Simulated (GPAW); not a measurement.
# Al(100): dipole along the normal against field, fitted and tested on a withheld row

System: Al(100), 8 Al in the cell. Cell as run: a = 2.864, b = 2.864, c = 32.175 Å, angles 90.0, 90.0, 90.0°, 8 atoms. From the study “Screening of a field by a 8-layer slab of Al(100)”.

Method: GPAW, PAW setups; slab in vacuum, relaxation; induced dipole against applied field (GPAW 26.7.0). Settings shared by all rows: cutoff 400 eV. The in-plane lattice was kept as typed, which isn't the functional's own and leaves some strain; spin-orbit coupling and temperature are left out.

The table, with one value held back:

| field (V/Å) | dipole along the normal (e·Å) |
| --- | --- |
| -0.2 | -0.1580 |
| -0.1 | ? |
| -0.05 | -0.0392 |
| 0 | 0.0003 |
| 0.05 | 0.0399 |
| 0.1 | 0.0795 |
| 0.2 | 0.1587 |
| 0.3 | 0.2378 |

Fit the rows given and predict the dipole along the normal at field = -0.1 V/Å.

**Law.** In a weak field the induced dipole is proportional to the field, so the points should lie on a straight line whose intercept is the permanent dipole. In symbols, p = c0 + c1 F, with dipole along the normal in e·Å.

**Fit.** Least squares on 7 rows: the means are 0.0571429 for F and 0.0455714 for the value; the sums about the means are Sxx = 0.162143 and Sxy = 0.128356. So c1 = Sxy/Sxx = 0.791626 and c0 = 0.0455714 − c1 × 0.0571429 = 3.3568e-4.

| field (V/Å) | computed | fit | computed − fit |
| --- | --- | --- | --- |
| -0.2 | -0.1580 | -0.15799 | -0.00001 |
| -0.05 | -0.0392 | -0.03925 | 0.00005 |
| 0 | 0.0003 | 0.00034 | -0.00004 |
| 0.05 | 0.0399 | 0.03992 | -0.00002 |
| 0.1 | 0.0795 | 0.07950 | 0.00000 |
| 0.2 | 0.1587 | 0.15866 | 0.00004 |
| 0.3 | 0.2378 | 0.23782 | -0.00002 |

The slope, 0.792 e Å²/V, is the response of the cell; times 14.40 eV Å it is a polarisability volume α of 11.4 Å³. Over the cell's area of 8.201 Å², 4πα/A = 17.5 Å, which in a slab model is d (1 − 1/ε).

**Prediction.** At field = -0.1 V/Å the law predicts -0.07883 e·Å. The computed value is -0.0788 e·Å, within one unit of its last digit of the prediction. The row lies between fitted rows, so this is an interpolation. The miss is of the size of the rounding of the printed values.

Measured cost of this study's runs, whether or not they are used above (GPAW, whole script, PBE, Al, 8 atoms, k-mesh 11×11, cutoff 400 eV): 8 runs, 72 to 85 s each, on 1 thread of AMD EPYC 9R14 (Zen 4), shared host.

[Hosts, paths, dates, database ids (printed as entryN), source tags and the programs' standing remarks are cut or masked in the printed files.]
